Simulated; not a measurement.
# (ZnSe)3(MgS)1 [001] superlattice, started as zinc blende: phonons and vibrational spectra, part 2 of 3

Task: relax (ZnSe)3(MgS)1 [001] superlattice, started as zinc blende, then find its harmonic phonons.

DFT PBE, scalar-relativistic, plane waves, PAW.

So far. Step 4 (Tight relaxation): The largest force component left is 0.38 meV/Å and the pressure is 0.000 GPa, within the tolerances set. The cell now holds 23.46 Å³/atom. The relaxed cell has a, b, c = 4.040, 4.054, 11.457 Å (conventional setting).

The structure was built from a prototype and need not be the compound's stable phase.

## (5) Linear response at the zone centre

The zone centre is the only wavevector solved here; it holds the modes that light can see, as far as symmetry allows. The response to a homogeneous field gives the Born charges and the dielectric tensor, and its change with displacement the Raman tensors.

input.yaml

```yaml
crystal:
  lattice:
    - [2.8667440235, 2.8667440235, 0.0]
    - [-2.8566371743, 2.8566371743, 0.0]
    - [0.0, 0.0, 11.4568949959]
  atoms:
    - { symbol: Mg, position: [0.5, 0.5, 0.7605261696] }
    - { symbol: S, position: [0.0, 0.5, 0.8836130865] }
    - { symbol: Se, position: [0.5, 1.0, 0.1212651727] }
    - { symbol: Se, position: [0.0, 0.5, 0.3715375942] }
    - { symbol: Se, position: [0.5, 1.0, 0.622095918] }
    - { symbol: Zn, position: [0.0, 0.0, -0.003368416] }
    - { symbol: Zn, position: [0.5, 0.5, 0.2468361396] }
    - { symbol: Zn, position: [0.0, 0.0, 0.4974943354] }
kpoints:
  mp_grid: { grid: [8, 8, 2] }
hamiltonian:
  xc: pbe
scf:
  occupations: { method: fixed }
output:
  eigenvalues: true
phonons:
  method: dfpt
  dielectric: true
  rigid_motions: translations
  raman: true
```

Started as:

```bash
dft run input.yaml --threads 8 --pin off --max-ram 14336MiB --backend cpu --events-out ev --progress --plain --runs-dir out
```

Numbers of over 12 decimals in the logs are rounded to 6 here.

Output:

```text
[...]
Crystal: 8 atoms, lattice volume = 187.647 Å³
Basis set: ecut = 420 eV, 3679 PW (Γ), exchange–correlation on 60×60×160 points (8 copies of the dense FFT grid, shifted against one another)
Bands: 60, of which v1, the nominal top of the filled ones, is band 50 counted from 1 (49 counted from 0)
Symmetry: 4 space group operations
k-points: 68 of 128 (irreducible under 1 space group operation, time reversal used)
[...]
SCF iter   1: F=—  HF=-29197.181495 eV  |F-HF|=—  |Δ(HF+E_count)|=         —  Δρ=7.83e-4  dr2=2.18e-3  ethr=1.77e-3  ⟨swp⟩=5.0  Hψ=13786  notcnv=0  defer=493
[...]
SCF iter  12: F=-29197.180520 eV  HF=-29197.180520 eV  |F-HF|=3.64e-11  |Δ(HF+E_count)|=  1.96e-10  Δρ=1.27e-7  dr2=4.92e-11  ethr=1.00e-12  ⟨swp⟩=13.5  Hψ=24972  notcnv=0
SCF 1 converged in 12 iterations: F = -29197.180520 eV  dr2 = 4.92e-11
[...]
DFPT response loops at Γ: preconditioner auto → Resta (q_TF=auto, 2.457 Å⁻¹)  ε∞=6.3 (no band partly filled); β = 1.00, the filter's whole step (`scf.mixing.beta` (0.50) is not read by the response loops at its default; to damp them type it under 1.00, their step now; it binds the ground state too); Broyden in place of MSR1
── the response to a field inside a basis, on 14×14×6 k-points: an SCF that follows is theirs, and a resumed run solves both again ──
Bands: 51, of which v1, the nominal top of the filled ones, is band 50 counted from 1 (49 counted from 0)
k-points: 147
[...]
Eigensolver: Dense (147 Hₖ)
SCF iter   1: F=—  HF=-29196.921017 eV  |F-HF|=—  |Δ(HF+E_count)|=         —  Δρ=5.49e-4  dr2=2.39e-4  ethr=1.00e-1
[...]
SCF iter  11: F=-29196.921120 eV  HF=-29196.921120 eV  |F-HF|=1.46e-11  |Δ(HF+E_count)|=  4.00e-11  Δρ=7.42e-8  dr2=1.11e-11  ethr=1.00e-12
SCF 1 converged in 11 iterations: F = -29196.921120 eV  dr2 = 1.11e-11
[...]
WARN: field response: the Raman tensors and χ⁽²⁾ stand inside a basis, whose 14×14×6 points do not settle the susceptibility there: take them as unconverged, whatever they are read to err by, and compare with a denser kpoints.mp_grid
WARN: field response: inside a basis, on 14×14×6 points, no mesh in reach settles it: take ε∞, Z* and everything formed from them with what they may err, as stated (eps_inf_uncertainty, zstar_uncertainty_e), and compare with field_mesh: kpoints on a denser kpoints.mp_grid
WARN: field response: ε∞ stands inside a basis, on 14×14×6 points; the force constants stand on the 8×8×2 k-mesh, whose period is 9.19 times the interband length at k = (0.0000, 0.0000, 0.0000), direct gap 1.510 eV, under 14: take them and everything formed from them as unconverged, and compare with a denser kpoints.mp_grid
SCF converged after 12 iterations
Free energy (F): -29197.180520 eV
[...]
Internal energy: -29197.180520 eV  (E = F + TS)
E sigma→0 (E₀):  -29197.180520 eV
Fermi energy:    5.615961 eV
[...]
--- Band table (eV; the first three rows and the last of 68) ---
  k-point 0: bands = [... 46 lower, 4.7140, 5.5092, 5.5823, 5.6160, 7.1257, 8.7434, 9.3055, 9.5197, ... 6 higher]
  k-point 1: bands = [... 46 lower, 4.9653, 4.9979, 5.4479, 5.4736, 8.2105, 8.4602, 9.0305, 9.2000, ... 6 higher]
  k-point 2: bands = [... 46 lower, 4.7451, 4.9121, 5.3502, 5.5491, 7.8370, 9.0162, 9.4575, 9.6401, ... 6 higher]
  k-point 67: bands = [... 46 lower, 3.4531, 3.4977, 3.5150, 3.6050, 9.2477, 9.4445, 9.7683, 9.8410, ... 6 higher]
--- Phonons (Γ-DFPT): 16 representative perturbations + reference, on 68 of 128 k-points (Σ response iterations 64) ---
  k mesh reduced under 1 symmetry operation, with k and −k counted as one. Each operation leaves every solved perturbation unchanged. A smaller set is not considered because the run solves the response to a homogeneous field
  ASR residual: 8.959e-5 → 0.000e0 eV/Å²; symmetrization residual: 4.784e-5 eV/Å²
  ASR residual per site (eV/Å²): 4.67e-5 8.96e-5 2.98e-5 1.88e-5 3.86e-5 4.23e-5 7.88e-5 3.28e-5
  Γ frequencies (cm⁻¹): 0.00 0.00 0.00 55.48 59.17 64.61 64.86 75.44 96.41 108.19 127.53 190.43 191.22 194.18 196.11 196.85 199.00 206.81 211.93 241.27 252.44 273.15 325.77 339.90
  ε∞ (high-frequency dielectric tensor):
        6.360013     0.048237     0.000000
        0.048237     6.360013     0.000000
        0.000000     0.000000     6.132759
  ε⁰ (static dielectric tensor: ions relaxed, cell fixed):
        9.742140    -0.081422    -0.000000
       -0.081422     9.742140    -0.000000
       -0.000000    -0.000000     9.360227
  ε⁰ − ε∞ (ionic part):
        3.382127    -0.129658    -0.000000
       -0.129658     3.382127    -0.000000
       -0.000000    -0.000000     3.227468
  softest optical mode at Γ: 55.48 cm⁻¹; the repairs (sum rule, projections) moved no ω² at Γ by more than (3.70 cm⁻¹)²
  Born effective charges Z* (e; rows j = field, columns β = displacement):
    site 0:
         1.79832   -0.02000    0.00000
        -0.02000    1.79832    0.00000
         0.00000   -0.00000    2.51862
    site 1:
        -2.18782    0.24603   -0.00000
         0.24603   -2.18782    0.00000
        -0.00000    0.00000   -2.34851
    site 2:
        -2.00309   -0.02838    0.00000
        -0.02838   -2.00309    0.00000
         0.00000   -0.00000   -1.81035
    site 3:
        -2.05073    0.00338    0.00000
         0.00338   -2.05073    0.00000
         0.00000   -0.00000   -1.77982
    site 4:
        -1.94748   -0.23986   -0.00000
        -0.23986   -1.94748    0.00000
         0.00000   -0.00000   -2.19341
    site 5:
         2.17367    0.04185    0.00000
         0.04185    2.17367   -0.00000
        -0.00000   -0.00000    1.93705
    site 6:
         2.08814    0.02000    0.00000
         0.02000    2.08814    0.00000
         0.00000   -0.00000    1.79541
    site 7:
         2.12899   -0.02302    0.00000
        -0.02302    2.12899    0.00000
         0.00000   -0.00000    1.88101
  Z* charge neutrality: 3.147e-2 e pre-enforcement
  solved inside a basis spanned on kpoints, on 14×14×6 k-points transformed towards the longest dipole, which do not settle them: ε∞ is read to err by 6.4e-2, Z* by 6.0e-2 e (field_mesh: kpoints solves on kpoints); Z* is corrected for what the basis lacks
  Raman tensors (in the event stream and the table raman_tensors.tsv): an entry may err by 5.3e-1 Å², one of the second-order susceptibility by 3.1e0 pm/V (basis, points and sum rule); their sum over the sites missed zero by 7.108e-3 Å² ahead of its enforcement
  optical modes at Γ without the LO–TO term, one row a degenerate level:
      ω (cm⁻¹)  modes    IR ((D/Å)²/amu)  static Raman (Å⁴/amu)  depolarisation
         55.48      1             0.0067                 0.9583           0.750
         59.17      1             0.0042                 0.4525           0.750
         64.61      1             0.0012                 0.0061           0.750
         64.86      1             0.0104                 0.0362           0.750
         75.44      1             0.0266                 0.9690           0.750
         96.41      1             0.0462                 2.0921           0.750
        108.19      1             0.0093                 7.1650           0.036
        127.53      1             0.0057                 0.9524           0.706
        190.43      1             2.5117                 5.2563           0.084
        191.22      1             3.4241                 1.5814           0.750
        194.18      1             4.7373                 0.0545           0.750
        196.11      1             1.9553                 0.1778           0.750
        196.85      1             4.0224                 0.0997           0.750
        199.00      1             1.0226                 0.1684           0.750
        206.81      1             4.8439                 0.1948           0.264
        211.93      1             1.2295                 2.5971           0.466
        241.27      1             2.2136                 1.1659           0.750
        252.44      1             0.0442                41.2244           0.035
        273.15      1             6.4246                 9.4631           0.750
        325.77      1             5.8853                 1.9836           0.750
        339.90      1             8.3446                37.0609           0.145
  optical modes at Γ + LO–TO along q̂ = [1.0000, 0.0000, 0.0000]:
      ω (cm⁻¹)  modes    IR ((D/Å)²/amu)  static Raman (Å⁴/amu)  depolarisation
         55.51      1             0.0048                 1.0538           0.750
         59.19      1             0.0028                 0.5031           0.750
         64.61      1             0.0010                 0.0094           0.750
         64.90      1             0.0070                 0.0690           0.750
         75.54      1             0.0185                 0.8161           0.750
         96.54      1             0.0319                 1.7871           0.750
        108.19      1             0.0093                 7.1650           0.036
        127.53      1             0.0057                 0.9524           0.706
        190.43      1             2.5117                 5.2563           0.084
        192.04      1             2.7694                 1.7641           0.750
        195.21      1             1.0286                 0.2064           0.750
        196.39      1             3.4057                 0.1881           0.750
        198.73      1             0.2734                 0.0859           0.750
        206.81      1             4.8439                 0.1948           0.264
        211.93      1             1.2295                 2.5971           0.466
        217.29      1             3.6831                 7.9411           0.750
        245.73      1             1.5247                 4.7113           0.750
        252.44      1             0.0442                41.2244           0.035
        285.70      1             8.9068                37.3190           0.750
[...]
optical modes at Γ + LO–TO along q̂ = [0.0000, 1.0000, 0.0000]:
      ω (cm⁻¹)  modes    IR ((D/Å)²/amu)  static Raman (Å⁴/amu)  depolarisation
[...]
optical modes at Γ + LO–TO along q̂ = [0.0000, 0.0000, 1.0000]:
      ω (cm⁻¹)  modes    IR ((D/Å)²/amu)  static Raman (Å⁴/amu)  depolarisation
[...]
194.12      1             0.1995                 4.8946           0.080
        194.18      1             4.7373                 0.0545           0.750
        196.11      1             1.9553                 0.1778           0.750
        196.85      1             4.0224                 0.0997           0.750
        199.00      1             1.0226                 0.1684           0.750
        210.80      1             0.0409                 0.9145           0.273
        233.39      1             4.9184                35.1590           0.703
        241.27      1             2.2136                 1.1659           0.750
        252.72      1             0.1282                41.7609           0.010
        273.15      1             6.4246                 9.4631           0.750
        325.77      1             5.8853                 1.9836           0.750
        366.36      1            11.6968                42.2817           0.221
```

Elapsed: 28 min, on 8 threads of Arm Neoverse V2, shared host; peak memory 5.9 GiB; 3.5 h of CPU time.

This step gave:

```
sum-rule residual before enforcement                    : 8.96e-5 eV/Å²
miss of the charge sum rule                             : 0.03147 e
estimated error of the dielectric tensor                : 0.06448
estimated error of the Born charges                     : 0.05991 e
point group                                             : mm2
highest optical mode at the zone centre (no LO-TO term) : 339.9 cm⁻¹
lowest optical zone-centre mode                         : 55.48 cm⁻¹
mean high-frequency dielectric constant                 : 6.284
largest Born charge (third of the trace)                : -2.241 e
mean static dielectric constant                         : 9.615
top of the zone-centre spectrum with the field          : 366.4 cm⁻¹
```

Without the LO-TO term. Patterns of degenerate modes are one choice out of their space. Modes at Γ, with each element's share of the kinetic energy:

```
mode  frequency (cm⁻¹)  symmetry  Mg %  S %  Se %  Zn %
   1               0.0  acoustic     5    7    48    40
   2               0.0  acoustic     5    7    48    40
   3               0.0  acoustic     5    7    48    40
   4              55.5        B2     1    2    43    53
   5              59.2        B1     0    4    36    59
   6              64.6        B2     2    2    39    58
   7              64.9        B1     9    5    43    43
   8              75.4        B1    10    6    38    47
   9              96.4        B2    41   40     7    12
  10             108.2        A1     1    2    53    45
  11             127.5        A1     9   13    43    36
  12             190.4        A1     0    1    53    46
  13             191.2        B2     0    1    51    48
  14             194.2        B1     0    0    53    47
  15             196.1        B1     0    1    55    44
  16             196.8        B2     0    0    53    47
  17             199.0        B2     0    0    58    41
  18             206.8        A1     0    9    47    43
  19             211.9        A1     6    3    33    58
  20             241.3        B1     4   71     6    19
  21             252.4        A1    13   39    19    29
  22             273.1        B1    72    6    21     1
  23             325.8        B2    51   49     0     0
  24             339.9        A1    67   27     4     2
```

Displacements in mode 4 (55.5 cm⁻¹), the largest set to 1:
```
Mg1 -0.35 -0.35  0.00
S2  -0.39 -0.39  0.00
Se3 -0.74 -0.74  0.00
Se4  0.11  0.11  0.00
Se5  0.81  0.81  0.00
Zn6 -0.91 -0.91  0.00
Zn7  0.01  0.01  0.00
Zn8  1.00  1.00  0.00
```

Displacements in mode 12 (190.4 cm⁻¹), the largest set to 1:
```
Mg1  0.00  0.00  0.01
S2   0.00  0.00  0.25
Se3  0.00  0.00 -0.87
Se4  0.00  0.00  0.36
Se5  0.00  0.00 -0.83
Zn6  0.00  0.00  1.00
Zn7  0.00  0.00 -0.28
Zn8  0.00  0.00  0.77
```

High-frequency dielectric tensor, which the program warns is not settled by the k meshes in reach. Tensor:

```
       x      y      z
x   6.36  0.048      0
y  0.048   6.36      0
z      0      0  6.133
```

Static dielectric tensor, which the program warns is not settled by the k meshes in reach. Tensor:

```
        x       y     z
x   9.742  -0.081     0
y  -0.081   9.742     0
z       0       0  9.36
```

Optical modes at the zone centre, without and with the macroscopic field of the longitudinal modes; each column is sorted by frequency, so a row need not hold one and the same mode. Modes with and without the field, by row:

```
rank among optical modes  no field (cm⁻¹)  q along (1, 0, 0) (cm⁻¹)  q along (0, 0, 1) (cm⁻¹)
                       1             55.5                      55.5                      55.5
                       2             59.2                      59.2                      59.2
                       3             64.6                      64.6                      64.6
                       4             64.9                      64.9                      64.9
                       5             75.4                      75.5                      75.4
                       6             96.4                      96.5                      96.4
                       7            108.2                     108.2                     108.2
                       8            127.5                     127.5                     127.5
                       9            190.4                     190.4                     191.2
                      10            191.2                       192                     194.1
                      11            194.2                     195.2                     194.2
                      12            196.1                     196.4                     196.1
                      13            196.8                     198.7                     196.8
                      14              199                     206.8                       199
                      15            206.8                     211.9                     210.8
                      16            211.9                     217.3                     233.4
                      17            241.3                     245.7                     241.3
                      18            252.4                     252.4                     252.7
                      19            273.1                     285.7                     273.1
                      20            325.8                     338.1                     325.8
                      21            339.9                     339.9                     366.4
```

Born charge (rows field, columns displacement) (e), principal values of the symmetric part by kind of site:

```
atom  atoms with these values    low  middle   high   mean
 Mg1                        1   1.78    1.82   2.52   2.04
  S2                        1  -2.43   -2.35  -1.94  -2.24
 Se3                        1  -2.03   -1.97  -1.81  -1.94
 Se4                        1  -2.05   -2.05  -1.78  -1.96
 Se5                        1  -2.19   -2.19  -1.71  -2.03
 Zn6                        1   1.94    2.13   2.22   2.09
 Zn7                        1   1.80    2.07   2.11   1.99
 Zn8                        1   1.88    2.11   2.15   2.05
```

In full for Zn8:

```
 2.13 -0.02  0.00
-0.02  2.13  0.00
 0.00  0.00  1.88
```

Transverse modes. Lines of the infrared spectrum (strongest = 100):

```
position (cm⁻¹)  lines merged  relative intensity
             56             1                 0.1
             59             1                 0.1
             65             2                 0.1
             75             1                 0.3
             96             1                 0.6
            108             1                 0.1
            128             1                 0.1
            190             1                  30
            191             1                  41
            194             1                  57
            196             1                  23
            197             1                  48
            199             1                  12
            207             1                  58
            212             1                  15
            241             1                  27
            252             1                 0.5
            273             1                  77
            326             1                  71
            340             1                 100
```

Activity x (w_L - w)^4 (n + 1)/w, 532 nm, 300 K; the log calls the Raman tensors unconverged in the k mesh, so the heights are rough; the tensors are static ones, while 532 nm light lies above the computed direct gap, where resonance would change the heights; modes without the macroscopic field alone. Raman lines, with heights relative to the strongest:

```
position (cm⁻¹)  lines merged  relative intensity
             56             1                  33
             59             1                  14
             65             2                 1.1
             75             1                  19
             96             1                  26
            108             1                  73
            128             1                 7.2
            190             1                  20
            191             1                 6.0
            194             1                 0.2
            196             1                 0.7
            197             1                 0.4
            199             1                 0.6
            207             1                 0.7
            212             1                 8.3
            241             1                 3.0
            252             1                 100
            273             1                  20
            326             1                 3.3
            340             1                  57
```

Before it was imposed, the acoustic sum rule was missed by 9.0e-5 eV/Å² and the charge sum rule by 0.031 e. The charge miss is large and points to the mesh or the basis. The lowest optical mode is real, 55.5 cm⁻¹.

The log warns of the k mesh: “the force constants stand on the 8×8×2 k-mesh, whose period is 9.19 times the interband length at k = (0.0000, 0.0000, 0.0000), direct gap 1.510 eV, under 14: take them and everything formed from them as unconverged”.

[end of part 2 of 3]

[Logs are printed without paths, hosts, clocks, repeated set-up lines and the standing remarks that a program may print on its own settings, such as how far it seeks lower states.]

[Hosts, paths, dates, database ids (printed as entryN), source tags and the programs' standing remarks are cut or masked in the printed files.]
